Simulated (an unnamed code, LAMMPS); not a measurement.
# Amorphous Zn22Hg13S35 (70 atoms): a short ab initio trajectory, part 3 of 3

How do the atoms of amorphous Zn22Hg13S35 (70 atoms) move, and what local order do they keep?

unnamed code; Kohn-Sham DFT, PBEsol, PAW (set soft_2), plane waves.

The cell: 22 Zn, 13 Hg and 35 S. The quench rate of 100 K/ps is orders of magnitude faster than experiment. The starting topology of bonds comes from the classical model. The Brillouin zone is sampled at Γ only, in a cell whose shortest periodic width is 12 Å. No spin–orbit coupling is included.

So far. Step 3 (Dynamics started at 300 K): Over the second half of 144 fs the temperature averages 737 K, falling from about 756 to 654 K (means over the first and last quarter of that half). The conserved energy stays within 0.13 meV/atom, peak to peak. From first frame to last S has the largest mean square displacement, 0.39 Å² at the end; the farthest move is 1.59 Å. The mean temperature of 737 K lies well off the 300 K of the input: without a thermostat, the energy that the start releases heats the cell.

### Step 5. Single point at the last frame

The last frame is solved once more, with the analyses that the dynamics left out.

File input.yaml:

```yaml
crystal:
  lattice:
    - [11.5811, 0.0, 0.0]
    - [0.0, 11.5811, 0.0]
    - [0.0, 0.0, 11.5811]
  atoms:
    - { symbol: Zn, position: [0.65799, 0.52037, 0.90474] }
    - { symbol: Zn, position: [0.29045, 0.79938, 0.46279] }
    - { symbol: Zn, position: [0.1623, 0.12955, 0.53524] }
    - { symbol: Zn, position: [0.52127, 0.70182, 0.714] }
    - { symbol: Zn, position: [0.07666, 0.02394, 0.28315] }
    - { symbol: Zn, position: [0.95201, 0.98041, 0.9657] }
    - { symbol: Zn, position: [0.49593, 0.38198, 0.23133] }
    - { symbol: Zn, position: [0.99244, 0.51619, 0.01321] }
    - { symbol: Zn, position: [0.37007, 0.14557, 0.35718] }
    - { symbol: Zn, position: [0.736, 0.20229, 0.77437] }
    - { symbol: Zn, position: [0.08746, 0.67477, 0.21007] }
    - { symbol: Zn, position: [0.0203, 0.55966, 0.5157] }
    - { symbol: Zn, position: [0.58511, 0.99034, 0.51343] }
    - { symbol: Zn, position: [0.4925, 0.25912, 0.98042] }
    - { symbol: Zn, position: [0.11883, 0.41538, 0.72051] }
    - { symbol: Zn, position: [0.63519, 0.66207, 0.51607] }
    - { symbol: Zn, position: [0.84827, 0.75495, 0.76481] }
    - { symbol: Zn, position: [0.09187, 0.31736, 0.30415] }
    - { symbol: Zn, position: [0.86864, 0.16633, 0.49667] }
    - { symbol: Zn, position: [0.8433, 0.82036, 0.39238] }
    - { symbol: Zn, position: [0.53809, 0.33259, 0.55941] }
    - { symbol: Zn, position: [0.78225, 0.49734, 0.28472] }
    - { symbol: Hg, position: [0.04584, 0.8531, 0.56582] }
    - { symbol: Hg, position: [0.32917, 0.55839, 0.92762] }
    - { symbol: Hg, position: [0.30004, 0.45839, 0.50922] }
    - { symbol: Hg, position: [0.22817, 0.90807, 0.77512] }
    - { symbol: Hg, position: [0.64475, 0.06554, 0.24625] }
    - { symbol: Hg, position: [0.19816, 0.23138, 0.0683] }
    - { symbol: Hg, position: [0.79612, 0.72949, 0.08345] }
    - { symbol: Hg, position: [0.32424, 0.88542, 0.11345] }
    - { symbol: Hg, position: [0.84428, 0.26788, 0.11323] }
    - { symbol: Hg, position: [0.80172, 0.46826, 0.66007] }
    - { symbol: Hg, position: [0.51704, 0.7612, 0.22461] }
    - { symbol: Hg, position: [0.56452, 0.94118, 0.93959] }
    - { symbol: Hg, position: [0.35393, 0.60028, 0.2038] }
    - { symbol: S, position: [0.66274, 0.31958, 0.93139] }
    - { symbol: S, position: [0.77405, 0.93947, 0.05384] }
    - { symbol: S, position: [0.9852, 0.56675, 0.69694] }
    - { symbol: S, position: [0.80237, 0.63269, 0.43199] }
    - { symbol: S, position: [0.24384, 0.00471, 0.3929] }
    - { symbol: S, position: [0.49759, 0.48046, 0.42126] }
    - { symbol: S, position: [0.58806, 0.49781, 0.70779] }
    - { symbol: S, position: [0.35414, 0.38217, 0.04079] }
    - { symbol: S, position: [0.30062, 0.44596, 0.74184] }
    - { symbol: S, position: [0.82887, 0.61302, 0.90996] }
    - { symbol: S, position: [0.45978, 0.13932, 0.53314] }
    - { symbol: S, position: [0.69584, 0.31207, 0.25772] }
    - { symbol: S, position: [0.39421, 0.83189, 0.63275] }
    - { symbol: S, position: [0.9584, 0.48675, 0.19781] }
    - { symbol: S, position: [0.10169, 0.35427, 0.52261] }
    - { symbol: S, position: [0.58635, 0.02942, 0.76345] }
    - { symbol: S, position: [0.48921, 0.13739, 0.13774] }
    - { symbol: S, position: [0.98629, 0.83171, 0.26173] }
    - { symbol: S, position: [0.44138, 0.18583, 0.78995] }
    - { symbol: S, position: [0.05408, 0.3423, 0.88346] }
    - { symbol: S, position: [0.13967, 0.65825, 0.02743] }
    - { symbol: S, position: [0.2839, 0.3227, 0.28869] }
    - { symbol: S, position: [0.95749, 0.17884, 0.31487] }
    - { symbol: S, position: [0.75511, 0.99752, 0.42397] }
    - { symbol: S, position: [0.51324, 0.81801, 0.41398] }
    - { symbol: S, position: [0.25381, 0.12279, 0.72627] }
    - { symbol: S, position: [0.19352, 0.64071, 0.41012] }
    - { symbol: S, position: [0.11053, 0.04552, 0.08622] }
    - { symbol: S, position: [0.88456, 0.1905, 0.93115] }
    - { symbol: S, position: [0.75139, 0.27888, 0.60017] }
    - { symbol: S, position: [0.98512, 0.09284, 0.63881] }
    - { symbol: S, position: [0.0084, 0.88167, 0.82081] }
    - { symbol: S, position: [0.48776, 0.71624, 0.91136] }
    - { symbol: S, position: [0.67969, 0.81848, 0.65507] }
    - { symbol: S, position: [0.61844, 0.58792, 0.14114] }
kpoints:
  mp_grid: { grid: [1, 1, 1] }
hamiltonian:
  xc: pbesol
scf:
  occupations: { method: fermi_dirac, width: 0.05 }
output:
  forces: true
  stress: true
  populations: true
  dos:
    method: { smearing: { sigma: 0.15 } }
    de: 0.1
    projected: { site_lists: { Hg: [Hg], S: [S], Zn: [Zn] } }
  eigenvalues: true
  write_density: true
  write_potential: true
  volumetric_format: npy
  elf: true
```

Run with:

```bash
$ dft run input.yaml --threads 4 --pin off --max-ram 8192MiB --backend cpu --events-out ev --progress --plain --runs-dir out
```

Numbers of over 12 decimals in the logs are rounded to 6 here.

Output:

```text
[...]
Crystal: 70 atoms, lattice volume = 1553.279 Å³
Basis set: ecut = 420 eV, 30551 PW (Γ), exchange–correlation on 160×160×160 points (8 copies of the dense FFT grid, shifted against one another)
Bands: 441, of which v1, the nominal top of the filled ones, is band 367 counted from 1 (366 counted from 0)
Symmetry: 1 space group operations
[...]
k-points: 1
[...]
SCF iter   1: F=—  HF=-280849.502172 eV  |F-HF|=—  |Δ(HF+E_count)|=         —  Δρ=6.15e-3  dr2=1.52e0  ethr=1.77e-3  ⟨swp⟩=6.0  Hψ=1772  notcnv=0  defer=18
[...]
SCF iter  15: F=-280849.225343 eV  HF=-280849.225343 eV  |F-HF|=2.86e-8  |Δ(HF+E_count)|=   1.74e-8  Δρ=1.19e-6  dr2=3.55e-8  ethr=1.36e-11  ⟨swp⟩=14.0  Hψ=3304  notcnv=0
SCF 1 converged in 15 iterations: F = -280849.225343 eV  dr2 = 3.55e-8
[...]
SCF converged after 15 iterations
Free energy (F): -280849.225343 eV
[...]
Internal energy: -280849.123662 eV  (E = F + TS)
E sigma→0 (E₀):  -280849.174502 eV
Entropy (-TS):   -0.101681 eV (-1.453 meV/atom)
Fermi energy:    6.966373 eV
[...]
--- Forces (eV/Å), atoms counted from 1 ---
  atom   1  Zn    -0.76054263    -0.14173110     0.17984899
  atom   2  Zn     0.53063330     0.56066361     0.50116464
  atom   3  Zn    -0.55925475    -0.14760913     0.73859719
  atom   4  Zn    -0.13395281    -0.03702048     0.71137027
  atom   5  Zn    -0.07076844    -0.51249820    -0.39113862
  atom   6  Zn    -0.27868719     1.19176314     0.89627329
  atom   7  Zn     0.05841786     0.09140957    -0.06816253
  atom   8  Zn     0.60642169     0.01844584    -1.57932047
  atom   9  Zn     0.11890616     0.97015732    -0.35755900
  atom  10  Zn    -0.36755861    -0.18547861     1.28357153
  atom  11  Zn     0.19979135    -0.42680379     0.77471407
  atom  12  Zn     0.99730602     0.38078322    -1.40498993
  atom  13  Zn    -0.65658043    -0.42228381     0.32063957
  atom  14  Zn    -0.45347781    -0.09819443    -0.19223216
[...]
atom  69  S      1.09008468    -0.72758103     0.53400634
  atom  70  S      1.04315430    -0.16649480     0.23986763
  max |Σ_I F_I| component: 2.99e-5 eV/Å
--- Stress (GPa, compression-positive) ---
       -2.699709       0.053295      -1.615857
        0.053295      -2.950620      -0.520640
       -1.615857      -0.520640       0.502325
  P = ⅓ Tr σ = -1.7160 GPa (-17.160 kbar)
--- Band table (eV) ---
[...]
--- Löwdin populations: 70 sites ---
  site symbol       q [e]
     0     Zn     10.7631
     1     Zn     10.7781
     2     Zn     10.8122
[...]
69      S      6.9053
  spilling = 0.010148 (of n_electrons = 734.000000)
```

Wall time 39 s (4 threads of Arm Neoverse V1, shared host); peak memory 2.2 GiB.

Read from the output:

| Quantity | Value |
| --- | --- |
| free energy | -280849.2253 eV |
| free energy per atom | -4012.1318 eV/atom |
| SCF cycles | 15 |
| pressure | -1.716 GPa |
| r.m.s. force component | 0.6423 eV/Å |
| longest force | 2.783 eV/Å |
| Fermi energy | 6.966 eV |
| levels partly filled by over 2 per cent | 3 |
| spilling of the projection | 0.01015 |

Neighbours are counted within 3.02 Å (S-Zn), 2.88 Å (S-Hg), the cutoffs taken from the dynamics.

Length of the force by element and coordination:

```
element  coordination  atoms  mean length of the force (eV/Å)  spread  least   most
     Hg           all     13                            0.879   0.516  0.127   2.09
     Hg             0      3                            0.586   0.409  0.220   1.16
     Hg             2      3                             1.02   0.396  0.526   1.50
     Hg             3      5                             1.08   0.520  0.706   2.09
     Hg             4      2                            0.595   0.469  0.127   1.06
      S           all     35                             1.09   0.523  0.140   2.78
      S             1      1                             1.24       0   1.24   1.24
      S             2      3                             1.59   0.402   1.19   2.14
      S             3     14                             1.17   0.612  0.532   2.78
      S             4     14                            0.976   0.369  0.163   1.42
      S             5      3                            0.730   0.420  0.140   1.08
     Zn           all     22                            0.906   0.412  0.128   1.76
     Zn             3      1                            0.402       0  0.402  0.402
     Zn             4     17                            0.978   0.400  0.412   1.76
     Zn             5      4                            0.723   0.366  0.128   1.12
```

Density of states as counts of states in windows of 1 eV (from the Fermi level), total and the larger projections:

```
from (eV)  to (eV)  total   Zn d   S p  Hg d  Zn s   S s
      -18      -15    0.0    0.0   0.0   0.0   0.0   0.0
      -15      -14    2.2    0.0   0.1   0.0   0.2   1.8
      -14      -13   20.6    0.4   0.3   0.5   2.2  16.4
      -13      -12   38.5    1.1   0.6   0.9   1.9  33.1
      -12      -11    8.8    0.3   0.3   0.2   0.2   7.7
      -11       -9    0.0    0.0   0.0   0.0   0.0   0.0
       -9       -8    0.9    0.2   0.2   0.5   0.0   0.0
       -8       -7  106.1   59.8  11.0  32.3   1.2   0.7
       -7       -6  216.1  145.1   7.8  58.8   1.1   1.8
       -6       -5   48.4    3.8  10.3  27.3   3.2   0.9
       -5       -4   36.5    2.8  19.9   3.6   4.4   1.7
       -4       -3   33.8    1.7  24.9   1.5   1.4   1.1
       -3       -2   42.8    1.8  35.1   1.4   0.9   0.6
       -2       -1   51.1    1.7  43.5   1.5   0.7   0.6
       -1        0   24.0    0.5  19.7   0.7   0.3   0.3
        0        1    8.7    0.1   5.3   0.1   0.6   0.4
        1        2   20.8    0.1   8.0   0.2   3.1   0.7
        2        3   22.1    0.1   5.6   0.1   6.1   0.7
        3        4   28.1    0.1   5.0   0.1   6.5   0.6
        4        5   33.6    0.1   3.1   0.1   3.3   0.3
```

The stored curve holds about 630 of the 734 electrons; the rest, give or take the few that broadening carries across the Fermi level, lie in deeper levels below its range.

The levels nearest the highest filled one (over half full), pooled over k-points and spins:

```
level less the highest filled one (eV)  occupation
                                -0.466           2
                                -0.428           2
                                -0.404           2
                                -0.202        2.00
                               -0.0377        1.89
                                     0        1.78
                                 0.187       0.327
                                 0.507       0.001
                                 0.611           0
                                 0.953           0
                                  1.16           0
                                  1.24           0
```

ELF in the ab plane at fractional z = 0.523, with atoms of Zn and Hg and S within 0.2 Å of it. It is the smooth field of the valence electrons, not physical close to the nuclei.

Ten even steps from '0' (0.00) to '9' (0.85), each cell a mean:
```
222110133210000111000125776410011
344321111111111111111122333200123
555432111122332122211111011101234
565542111123442223321122100011234
455432112112442234321122100011234
343321122222221123321122100110123
221112232211110012211111123321001
111134553210000001110002367763101
221246664210000001110002489984211
001224442111100111111112578873111
000211122333222343211111234331110
001111134555323555421000011111111
223443235776423566531000011110011
579987435665423454321000011110002
898469733454322221121112332110014
996149842233211210011247776420015
799899841000001210011379998741002
257887420000124432211379999632110
012222110001578997521147885211211
221110111014897689841012432100122
432100011114995049852000111100124
542200011103898689732111222111246
542111222200378885211224665211345
221111234310013331000136887410122
```
Columns run along a (11.6 Å), rows up along b (11.6 Å). Atoms in or near the plane, at fractional coordinates: Zn at (0.16, 0.13), Zn at (0.02, 0.56), Zn at (0.59, 0.99), Zn at (0.64, 0.66), Hg at (0.30, 0.46), S at (0.46, 0.14), S at (0.10, 0.35).

Electrostatic potential energy in the ab plane at fractional z = 0.523, with atoms of Zn and Hg and S within 0.2 Å of it. With pseudopotentials it is smooth inside the atoms' cores, unlike the true potential.

Values in eV, 13 rows by 16 columns, each cell a mean:
```
  5   6  10  11  11  11  11  10  -8 -26  -8   8   9  10  11  10
-28 -22   6   9   4   6   9  10   8   6   9  11  11  10  10   1
-16 -10   7   5 -13  -5   8   9   9   9   9  10  10  10  10   5
  9  10  11   9   5   7  10  11   9  -6 -15   2   9  10  11  10
 -3   6  10  10  10  11  11  11   7 -19 -31  -6   6   7  10   5
-32 -12   9   9   5   5  10  11  10   5   1   7   8   9   8 -15
-11   1   9  -2 -30 -28   2   8   8  10  11  10   9   9   9   0
  4 -14  -7  -1 -26 -24   3   7   0   4  10  10  10  10  10  10
 -3 -27 -21   7   7   7   9   0 -26 -15   8   7   6  10  11  11
  9   2   4   9  11  11  10   6  -4   2   9   4   0   3   4  10
 10   3 -17  -8   8  10  -5 -21  -5  10  11  10   4 -23 -24   4
 10  -3 -29 -18   7  10  -8 -25  -9   7   9  10   7  -8  -9   7
 11   9   4   6  10  11  10   6  -8 -25  -7   8   8   9  10  11
```
Columns run along a (11.6 Å; values clipped at the 3rd and 97th percentile), rows up along b (11.6 Å). Atoms in or near the plane, at fractional coordinates: Zn at (0.16, 0.13), Zn at (0.02, 0.56), Zn at (0.59, 0.99), Zn at (0.64, 0.66), Hg at (0.30, 0.46), S at (0.46, 0.14), S at (0.10, 0.35).

Within 0.4 eV of the Fermi level the largest share is S p (76 % of the projected weight).

Local excerpt of 15 atoms (numbers count through the whole input) about Zn7, which has 5 bonded neighbours where the commonest count for Zn is 4; x, y, z are measured from there.

```
atom      x      y      z  distance (Å)  bonds     Fx     Fy  Fz (eV/Å)
 Zn7   0.00   0.00   0.00          0.00      5   0.06   0.09      -0.07
 S47   2.32  -0.81   0.31          2.47      3  -0.28   0.96       0.49
 S41   0.02   1.14   2.20          2.48      4   0.44  -0.55       0.35
 S57  -2.46  -0.69   0.66          2.63      3   0.38  -0.81       0.56
 S43  -1.64   0.00  -2.21          2.75      4   0.28  -0.59       0.40
 S70   1.42   2.39  -1.04          2.97      5   1.04  -0.17       0.24
Hg35  -1.64   2.53  -0.32          3.03      0  -1.02  -0.54      -0.04
 S52  -0.08  -2.83  -1.08          3.03      3  -0.67  -0.66       0.46
Zn14  -0.04  -1.42  -2.91          3.24      4  -0.45  -0.10      -0.19
 Zn9  -1.46  -2.74   1.46          3.43      4   0.12   0.97      -0.36
Zn22   3.32   1.34   0.62          3.63      4  -1.00   0.02      -0.54
Zn21   0.49  -0.57   3.80          3.87      4   0.37  -0.29      -0.26
Hg25  -2.27   0.88   3.22          4.04      4   0.10   0.08      -0.01
 S36   1.93  -0.72  -3.47          4.04      3  -0.09   0.59      -0.53
Hg27   1.72  -3.66   0.17          4.05      2   0.90  -0.36       0.37
```

The column of bonds counts only the pairs S-Zn within 3.02 Å, S-Hg within 2.88 Å; other neighbours, such as metal atoms beside each other in a compound, aren't counted, and periodic images can show an atom twice.

### Step 6. Outcome

* mean temperature, second half: 736.6 K
* temperature swing, second half: 61.03 K
* mean pressure, second half: -1.635 GPa
* slope of the conserved energy against time, by least squares: -0.1943 meV/atom/ps
* free energy per atom: -4012.1318 eV/atom
* pressure: -1.716 GPa
* r.m.s. force component: 0.6423 eV/Å
* wall time of the 2 DFT runs: 17 min

What this shows: Over the second half of 144 fs the temperature averages 737 K, falling from about 756 to 654 K (means over the first and last quarter of that half). The conserved energy stays within 0.13 meV/atom, peak to peak. The mean temperature of 737 K lies well off the 300 K of the input: without a thermostat, the energy that the start releases heats the cell. The count of bonds goes from 129 in the first frame to 120 in the last, by one set of cutoffs: 14 pairs passed out of them and 5 came within. The run spans 0.14 ps, too short for its means to be equilibrium values. By these cutoffs 38 % of Hg atoms have 3, 40 % of S atoms have 3 and as many 4 and 77 % of Zn atoms have 4 bonded neighbours. Levels near the Fermi energy are neither full nor empty under the smearing, so no gap is quoted.

What to keep in mind: The starting topology of bonds comes from the classical model; in DFT 14 of its 129 bonded pairs passed out of the cutoffs and 5 came within them. The stress is far from hydrostatic: its diagonal is -2.7, -3.0, 0.5 GPa, compression counted positive. The pressure of -1.7 GPa is that of one thermal frame at a volume set beforehand, without the kinetic term.

[Logs are printed without paths, hosts, clocks, repeated set-up lines and the standing remarks that a program may print on its own settings, such as how far it seeks lower states.]

[Hosts, paths, dates, database ids (printed as entryN), source tags and the programs' standing remarks are cut or masked in the printed files.]
